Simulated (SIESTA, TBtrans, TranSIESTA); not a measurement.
# Green-function transport: CO in line between two Pb chains (relaxed at zero bias, lead layers held), part 5 of 5

Aim: the current through CO in line between two Pb chains (relaxed at zero bias, lead layers held) as the bias grows, with the potential solved under bias. The current runs along the third cell vector; the first and last atoms are layers of the leads.

SIESTA 5.4.2, TranSIESTA 5.4.2 and TBtrans 5.4.2; PBE, numerical atomic orbitals (DZP), PseudoDojo norm-conserving files converted to PSML; Green functions with half-infinite leads (the session's first sound run).

So far, transmission at the Fermi level: step 5 (T(E) at 0 V, case first run) 1.12; step 9 (bias 0.5 V) 1.02; step 11 (bias 0.75 V) 0.828; step 12 (bias 1 V) 0.613; step 13 (bias 1.25 V) 0.423.

**14. The open system under bias, bias 1.5 V**

This step: PBE, numerical atomic orbitals (DZP), PseudoDojo norm-conserving files converted to PSML; open system by non-equilibrium Green functions (TranSIESTA 5.4.2).

The bias moves on to 1.5 V from the last converged density.

DEV.fdf

```
SystemLabel DEV
NumberOfAtoms 12
NumberOfSpecies 3
%block ChemicalSpeciesLabel
  1 82 Pb
  2 6 C
  3 8 O
%endblock ChemicalSpeciesLabel
LatticeConstant 1.0 Ang
%block LatticeVectors
  9.000000 0.000000 0.000000
  0.000000 9.000000 0.000000
  0.000000 0.000000 31.290300
%endblock LatticeVectors
AtomicCoordinatesFormat Ang
%block AtomicCoordinatesAndAtomicSpecies
  4.500000 4.500000 1.450000 1
  4.500000 4.500000 4.350000 1
  4.500000 4.500000 7.250000 1
  4.500000 4.500000 10.042109 1
  4.500000 4.500000 12.820697 1
  4.500000 4.500000 14.978481 2
  4.500000 4.500000 16.174334 3
  4.500000 4.500000 18.578396 1
  4.500000 4.500000 21.320671 1
  4.500000 4.500000 24.040300 1
  4.500000 4.500000 26.940300 1
  4.500000 4.500000 29.840300 1
%endblock AtomicCoordinatesAndAtomicSpecies
XC.Functional GGA
XC.Authors PBE
PAO.BasisSize DZP
PAO.EnergyShift 0.01 Ry
PAO.SplitNorm 0.15
Mesh.Cutoff 300 Ry
ElectronicTemperature 300 K
Spin non-polarized
MaxSCFIterations 120
SCF.MustConverge true
SCF.DM.Tolerance 0.002
SCF.H.Tolerance 0.03 eV
TS.SCF.DM.Tolerance 0.0001
TS.SCF.H.Tolerance 3.675e-04 Ry
SCF.Mixer.Method Pulay
SCF.Mixer.Weight 0.1
SCF.Mixer.History 4
WriteMullikenPop 1
%block kgrid.MonkhorstPack
  1 0 0 0.0
  0 1 0 0.0
  0 0 5 0.0
%endblock kgrid.MonkhorstPack
%block TS.Elecs
  Left
  Right
%endblock TS.Elecs
%block TS.Elec.Left
  HS ELEC.TSHS
  DM-init bulk
  chemical-potential Left
  semi-inf-direction -A3
  electrode-position 1
  bulk true
  Eta 0.0001 eV
  Out-of-core true
  tbt.Out-of-core false
%endblock TS.Elec.Left
%block TS.Elec.Right
  HS ELEC.TSHS
  DM-init bulk
  chemical-potential Right
  semi-inf-direction +A3
  electrode-position end -1
  bulk true
  Eta 0.0001 eV
  Out-of-core true
  tbt.Out-of-core false
%endblock TS.Elec.Right
%block TS.ChemPots
  Left
  Right
%endblock TS.ChemPots
%block TS.ChemPot.Left
  mu V/2
  contour.eq
    begin
      C-Left
      T-Left
    end
%endblock TS.ChemPot.Left
%block TS.Contour.C-Left
  part circle
  from -40.0 eV + V/2 to -10 kT + V/2
  points 25
  method g-legendre
%endblock TS.Contour.C-Left
%block TS.Contour.T-Left
  part tail
  from prev to inf
  points 10
  method g-fermi
%endblock TS.Contour.T-Left
%block TS.ChemPot.Right
  mu -V/2
  contour.eq
    begin
      C-Right
      T-Right
    end
%endblock TS.ChemPot.Right
%block TS.Contour.C-Right
  part circle
  from -40.0 eV - V/2 to -10 kT - V/2
  points 25
  method g-legendre
%endblock TS.Contour.C-Right
%block TS.Contour.T-Right
  part tail
  from prev to inf
  points 10
  method g-fermi
%endblock TS.Contour.T-Right
TS.Elecs.Neglect.Principal true
TS.Contours.Eq.Pole 2.5 eV
%block TS.Contours.nEq
  neq
%endblock TS.Contours.nEq
%block TS.Contour.nEq.neq
  part line
  from -|V|/2 - 5 kT to |V|/2 + 5 kT
  delta 0.02 eV
  method mid-rule
%endblock TS.Contour.nEq.neq
SaveElectrostaticPotential true
DM.UseSaveDM true
SolutionMethod transiesta
TS.Voltage 1.5 eV
TS.SCF.dQ.Converge false
TS.Contours.nEq.Eta 0.005 eV
```

Launch:

```
> OMP_NUM_THREADS=1 mpirun -n 4 siesta DEV.fdf > main.scf1.5.out
```

What it wrote:

```text
[...]
initatomlists: Number of atoms, orbitals, and projectors:     12   206   201
siesta: k-grid: Number of k-points = 3
ts: Voltage                                         =    1.5000 Volts
Attempting to read DM, EDM from TSDE file... Succeeded...
InitMesh: MESH = 96 x 96 x 360 = 3317760
[...]
iscf     Eharris(eV)        E_KS(eV)     FreeEng(eV)     dDmax    Ef(eV) dHmax(eV)
[...]
ts-scf:   33   -23020.819565   -23020.808434   -23020.808434  0.000522 -3.815646  0.008012
ts-q:    65.058    41.093     0.914    41.093     0.943  0.695E-02
[...]
ts-q:    65.058    41.093     0.914    41.093     0.943  0.731E-02
ts-scf:   36   -23020.812053   -23020.811131   -23020.811131  0.000079 -3.815646  0.004004
[...]
SCF Convergence by DM+H criterion
max |DM_out - DM_in|         :     0.0000791646
max |H_out - H_in|      (eV) :     0.0040037856
     Q(TS) - Q(dev)          :     0.0073087144
SCF cycle converged after 36 iterations
Total charge                  [Q]  :    150.00731
Excess charge                [dQ]  :  7.30871E-03
siesta:         Total =  -19736.054446
siesta:         Fermi =      -3.815646
dhscf: Vacuum level (max, mean) =    0.751995   -0.185112 eV
Job completed
```

Run time: 34 s. Hardware: 4 MPI ranks of Arm Neoverse V2, shared host; peak memory 1.3 GiB.

Electrostatic, mean over the points within 1.5 Å of the atoms' projections. Potential energy less that at 0 V, bias 1.5 V against z:

```tsv
z (Å)	potential energy less that at 0 V, bias 1.5 V (eV)
0	0.751
1	0.727
2	0.701
3	0.674
4	0.649
5	0.633
6	0.641
7	0.729
8	0.912
9	0.630
10	-0.146
11	-0.490
12	-0.895
13	-0.552
14	0.0286
15	0.228
16	0.0523
17	-0.321
18	-0.739
19	-0.752
20	-0.754
21	-0.678
22	-0.714
23	-0.754
24	-0.749
25	-0.716
26	-0.699
27	-0.696
28	-0.701
29	-0.712
30	-0.728
31	-0.747
```

The open region is not held to a fixed charge; it ends 0.0073 electron over neutrality, which is small. The potential overshoots the leads' levels inside the junction.

**15. Transmission and current under bias, bias 1.5 V**

This step: PBE, numerical atomic orbitals (DZP), PseudoDojo norm-conserving files converted to PSML; open system by non-equilibrium Green functions (TBtrans 5.4.2).

TBT.fdf

```
TS.Voltage 1.5 eV
%block TBT.k
  1 0 0 0.0
  0 1 0 0.0
  0 0 1 0.0
%endblock TBT.k
%block TBT.Contour.line
  from -2.0125 eV to 2.0125 eV
  delta 0.025 eV
  method mid-rule
%endblock TBT.Contour.line
TBT.T.Bulk true
TBT.DOS.Gf true
TBT.T.Eig 3
TBT.Elecs.Eta 0.0001 eV
TBT.DOS.A true
TBT.Current.Orb true
%include DEV.fdf
```

Launch:

```
> OMP_NUM_THREADS=1 mpirun -n 4 tbtrans TBT.fdf > main.tbt1.5.out
```

What it wrote:

```text
[set-up: chosen lines alone; mixer, timer, moment and ruler lines and repeats of a warning are left out throughout]
                           *  WELCOME TO TBtrans  *
reinit: Reading from file TBT.fdf
reinit: System Label: DEV
tbt: Number of transport k-points = 1
tbt: Electronic temperature (reference)             =  300.0000 K
tbt: Voltage                                        =    1.5000 Volts
tbt:           >> Electrodes <<
tbt: >> Left
tbt:   Chemical shift                               =    0.750000 eV
tbt:   Electronic temperature                       =  300.000000 K
[...]
tbt:   Chemical shift                               =   -0.750000 eV
tbt:   Electronic temperature                       =  300.000000 K
tbt:   Electrode self-energy imaginary Eta          =  0.1000E-03 eV
ts:              >> TBtrans contour <<
 Left principal cell is perfect!
 Right principal cell is perfect!
Region (6): [A]-device
  [ 4 -- 9 ]
  [ 1 -- 3 ]
  [ 4 -- 5 ]
  [ 10 -- 12 ]
  [ 8 -- 9 ]
Region (3): [TRI] device region
tbt: [memory] sum of electrode and sparse: 877.047 kB
tbt: Estimated file size of DEV.TBT.nc: 4.676 MB
[...]
Currents (ensure entire Fermi function window):
Left -> Right, V [V] / I [A]:  1.50000     V / 0.247687E-04 A
Left -> Right, V [V] / P [W]:  1.50000     V / -.104293E-04 W
```

It took 1.4 s on 4 MPI ranks; peak memory 0.21 GiB.

One spin; bias 1.5 V; set to 0 where a lead has no channel. Transmission against energy, zero at the mean Fermi level:

energy (eV), transmission and a bar:
```
   -2.000       0.00 
   -1.900       0.00 
   -1.800       0.00 
   -1.700       0.01 
   -1.600       0.03 #
   -1.500       0.03 #
   -1.400       0.04 #
   -1.300       0.05 #
   -1.200       0.05 #
   -1.100       0.06 ##
   -1.000       0.06 ##
   -0.900       0.06 ##
   -0.800       0.07 ##
   -0.700       0.07 ##
   -0.600       0.07 ##
   -0.500       0.07 ##
   -0.400       0.07 ##
   -0.300       0.07 ##
   -0.200       0.07 ##
   -0.100       0.07 ##
    0.000       0.07 ##
    0.100       0.59 #################
    0.200       0.96 ###########################
    0.300       1.07 ##############################
    0.400       1.00 ############################
    0.500       0.88 #########################
    0.600       0.75 #####################
    0.700       0.64 ##################
    0.800       0.56 ################
    0.900       0.50 ##############
    1.000       0.46 #############
    1.100       0.43 ############
    1.200       0.42 ############
    1.300       0.41 ############
    1.400       0.42 ############
    1.500       0.43 ############
    1.600       0.46 #############
    1.700       0.50 ##############
    1.800       0.57 ################
    1.900       0.68 ###################
    2.000       0.87 ########################
```

The current is 49.5 μA for both spins, so I/V is 0.426 G0. TBtrans prints one spin, half of that. It rests on the potential of the step before, which overshoots the leads' levels, so it shares that doubt. By hand: Landauer's sum over the window from -0.75 to 0.75 eV: T at five even points is 0.0684, 0.0732, 0.0744, 1.03, 0.598, Simpson's rule gives a mean of 0.436, and I ≈ 77.48 µS × 0.436 × 1.5 V = 50.6 μA, with sharp Fermi edges.

**16. Side by side**

Results by setting:

```tsv
bias (V)	current (A, both spins)
0.25	2.11e-5
0.5	3.89e-5
0.75	4.52e-5
1	4.70e-5
1.25	5.20e-5
1.5	4.95e-5
```

The runs together. Table of transmission by energy, zero at the mean Fermi level:

```tsv
energy (eV)	0.25	0.5	0.75	1	1.25	1.5
-2.000	0.0194	0.0178	0.0141	0	0	0
-1.800	0.0281	0.0273	0.0260	0.0235	0.0155	0
-1.600	0.0366	0.0361	0.0358	0.0359	0.0336	0.0258
-1.400	0.0446	0.0441	0.0443	0.0460	0.0459	0.0412
-1.200	0.0518	0.0512	0.0516	0.0542	0.0555	0.0521
-1.000	0.0578	0.0570	0.0576	0.0607	0.0629	0.0603
-0.800	0.0624	0.0616	0.0621	0.0656	0.0683	0.0665
-0.600	0.0804	0.0650	0.0654	0.0693	0.0731	0.0705
-0.400	0.849	0.706	0.0698	0.0712	0.0740	0.0730
-0.200	0.956	0.852	0.592	0.0724	0.0747	0.0741
0.000	1.10	1.02	0.828	0.613	0.423	0.0744
0.200	1.16	1.14	1.05	0.986	0.960	0.963
0.275	1.15	1.15	1.11	1.11	1.12	1.06
0.400	1.10	1.13	1.15	1.21	1.21	1.00
0.425	1.08	1.12	1.15	1.21	1.20	0.975
0.600	0.963	0.995	1.04	1.06	0.967	0.747
0.800	0.819	0.827	0.845	0.796	0.685	0.561
1.000	0.702	0.688	0.675	0.605	0.519	0.461
1.200	0.620	0.594	0.564	0.497	0.434	0.417
1.400	0.572	0.539	0.502	0.445	0.402	0.416
1.600	0.549	0.516	0.479	0.434	0.408	0.458
1.800	0.547	0.519	0.489	0.461	0.460	0.571
2.000	0.560	0.546	0.532	0.538	0.591	0.867
```

**17. Current against voltage**

This step: PBE, numerical atomic orbitals (DZP), PseudoDojo norm-conserving files converted to PSML; open system by non-equilibrium Green functions (SIESTA post-processed).

The currents of all voltages are gathered, beside the estimate that a fixed zero-bias T(E) would give.

Current through one cell, both spins against bias:

```tsv
bias (V)	self-consistent (μA)	from the zero-bias transmission (μA)
0.000	0	0
0.250	21.1	21.5
0.500	38.9	42.4
0.750	45.2	62.3
1.000	47.0	81.5
1.250	52.0	100
1.500	49.5	115
```

**18. Self-consistent junction, 0 V: negf = false and bias = [0]**

This step: PBE, numerical atomic orbitals (DZP), PseudoDojo norm-conserving files converted to PSML; periodic run of the junction (SIESTA 5.4.2).

Changed here: periodic cell. A periodic run needs no contour and no self-energies in its cycle; at zero bias it agrees with the open one where the leads screen well.

Edit DEV.fdf of step 14 so:

```diff
@@ -37,11 +37,9 @@
 Spin non-polarized
-MaxSCFIterations 120
+MaxSCFIterations 200
 SCF.MustConverge true
-SCF.DM.Tolerance 0.002
-SCF.H.Tolerance 0.03 eV
-TS.SCF.DM.Tolerance 0.0001
-TS.SCF.H.Tolerance 3.675e-04 Ry
+SCF.DM.Tolerance 0.0001
+SCF.H.Tolerance 0.001 eV
 SCF.Mixer.Method Pulay
 SCF.Mixer.Weight 0.1
-SCF.Mixer.History 4
+SCF.Mixer.History 10
 WriteMullikenPop 1
@@ -135,5 +133,3 @@
 DM.UseSaveDM true
-SolutionMethod transiesta
-TS.Voltage 1.5 eV
-TS.SCF.dQ.Converge false
-TS.Contours.nEq.Eta 0.005 eV
+SolutionMethod diagon
+TS.HS.Save true
```

Launch:

```
> OMP_NUM_THREADS=1 mpirun -n 4 siesta DEV.fdf > main.v0.scf0.out
```

What it wrote:

```text
[...]
initatomlists: Number of atoms, orbitals, and projectors:     12   206   201
siesta: k-grid: Number of k-points = 3
Attempting to read DM from file... Failed...
InitMesh: MESH = 96 x 96 x 360 = 3317760
[...]
iscf     Eharris(eV)        E_KS(eV)     FreeEng(eV)     dDmax    Ef(eV) dHmax(eV)
[...]
scf:   14   -19736.964320   -19736.964326   -19736.976568  0.000117 -3.767283  0.003253
   scf:   15   -19736.964331   -19736.964329   -19736.976571  0.000063 -3.766799  0.003934
   scf:   16   -19736.964328   -19736.964329   -19736.976573  0.000095 -3.766615  0.001800
   scf:   17   -19736.964333   -19736.964331   -19736.976574  0.000031 -3.766541  0.000762
[...]
SCF Convergence by DM+H criterion
max |DM_out - DM_in|         :     0.0000312094
max |H_out - H_in|      (eV) :     0.0007618327
SCF cycle converged after 17 iterations
siesta:         Total =  -19736.964331
siesta:         Fermi =      -3.766541
dhscf: Vacuum level (max, mean) =    0.150661    0.071944 eV
Job completed
```

Elapsed: 18 s, on 4 MPI ranks; peak memory 1.2 GiB.

This step gave:

- free energy: -19736.9766 eV
- Fermi energy: -3.767 eV
- lead step: -0.08452 eV

Counted from each run's Fermi level, the end layer's on-site energies lie 0.085 eV from those of the bulk electrode, a step that scatters a little.

**19. Transmission at zero bias: negf = false and bias = [0]**

This step: PBE, numerical atomic orbitals (DZP), PseudoDojo norm-conserving files converted to PSML; Hamiltonian of the periodic cell between leads' self-energies (TBtrans 5.4.2).

Edit TBT.fdf of step 15 so:

```diff
@@ -1,2 +1,3 @@
-TS.Voltage 1.5 eV
+TS.Voltage 0 eV
+TBT.HS DEV.TSHS
 %block TBT.k
```

Launch:

```
> OMP_NUM_THREADS=1 mpirun -n 4 tbtrans TBT.fdf > main.v0.tbt0.out
```

What it wrote:

```text
[set-up: chosen lines alone; mixer, timer, moment and ruler lines and repeats of a warning are left out throughout]
                           *  WELCOME TO TBtrans  *
reinit: Reading from file TBT.fdf
reinit: System Label: DEV
tbt: Number of transport k-points = 1
tbt: Electronic temperature (reference)             =  300.0000 K
tbt: No applied bias
tbt:           >> Electrodes <<
tbt: >> Left
tbt:   Chemical shift                               =    0.000000 eV
tbt:   Electronic temperature                       =  300.000000 K
[...]
tbt:   Chemical shift                               =    0.000000 eV
tbt:   Electronic temperature                       =  300.000000 K
tbt:   Electrode self-energy imaginary Eta          =  0.1000E-03 eV
ts:              >> TBtrans contour <<
 Left principal cell is perfect!
 Right principal cell is perfect!
Region (6): [A]-device
  [ 4 -- 9 ]
  [ 1 -- 3 ]
  [ 4 -- 5 ]
  [ 10 -- 12 ]
  [ 8 -- 9 ]
Region (3): [TRI] device region
tbt: [memory] sum of electrode and sparse: 877.047 kB
tbt: Estimated file size of DEV.TBT.nc: 4.676 MB
[...]
Currents (ensure entire Fermi function window):
Left -> Right, V [V] / I [A]:  0.00000     V /  0.00000     A
Left -> Right, V [V] / P [W]:  0.00000     V /  0.00000     W
```

Run time: 1.4 s. Hardware: 4 MPI ranks; peak memory 0.21 GiB.

Numbers from this step:

```
transmission at the Fermi level : 1.161
conductance                     : 1.156 G₀
thermopower                     : -5.161 μV/K
```

One spin. The transmission by energy, zero at the Fermi level:

energy (eV), transmission and a bar:
```
   -2.000       0.03 
   -1.800       0.04 
   -1.600       0.05 #
   -1.400       0.06 #
   -1.200       0.06 #
   -1.000       0.07 #
   -0.800       0.07 #
   -0.675       0.84 ####################
   -0.600       0.64 ###############
   -0.400       0.67 ################
   -0.200       0.92 ######################
    0.000       1.16 ############################
    0.175       1.23 ##############################
    0.200       1.23 ##############################
    0.400       1.14 ############################
    0.600       0.99 ########################
    0.800       0.84 ####################
    1.000       0.72 #################
    1.200       0.63 ###############
    1.400       0.58 ##############
    1.600       0.56 #############
    1.800       0.55 #############
    2.000       0.55 #############
```

The conductance is 1.16 G0, 3.7 % over that of the case first run. The largest eigenchannels at the Fermi level pass 0.55, 0.55 and 0.065.

**20. Summary of results**

| Item | Value |
| --- | --- |
| conductance, first run | 1.11 G₀ |
| conductance, periodic cell | 1.16 G₀ |
| largest force component left on a free atom in the relaxation shown, at its settings | 0.0320 eV/Å |
| current at 1.5 V, first run | 49.5 μA |

In words: The junction conducts 1.11 G0 at zero bias and carries 49.5 μA at 1.5 V. In the case first run the junction passes 37 % of what the lead's channels allow. At 1.5 V the self-consistent current is 0.43 times what the zero-bias transmission gives. The current falls with rising bias somewhere in the sweep (negative differential resistance); finite bands of thin leads often cause that. Under bias the potential overshoots the leads' levels inside the junction. The leads are evenly spaced chains of single atoms, an idealisation: real ones can dimerise or buckle, and some carry moments. Spin-orbit coupling is left out. Of the session's 20 records, 3 are not shown: repeated electrode runs and relaxations, cycles of the same form as earlier ones, some side tests of settings, or summaries that rest on unsound runs.

[Logs are printed without paths, hosts, clocks, repeated set-up lines and the standing remarks that a program may print on its own settings, such as how far it seeks lower states.]

[Hosts, paths, dates, database ids (printed as entryN), source tags and the programs' standing remarks are cut or masked in the printed files.]

[The hand estimate by Mott's formula is printed only where it lies within 25 % of the full integral.]
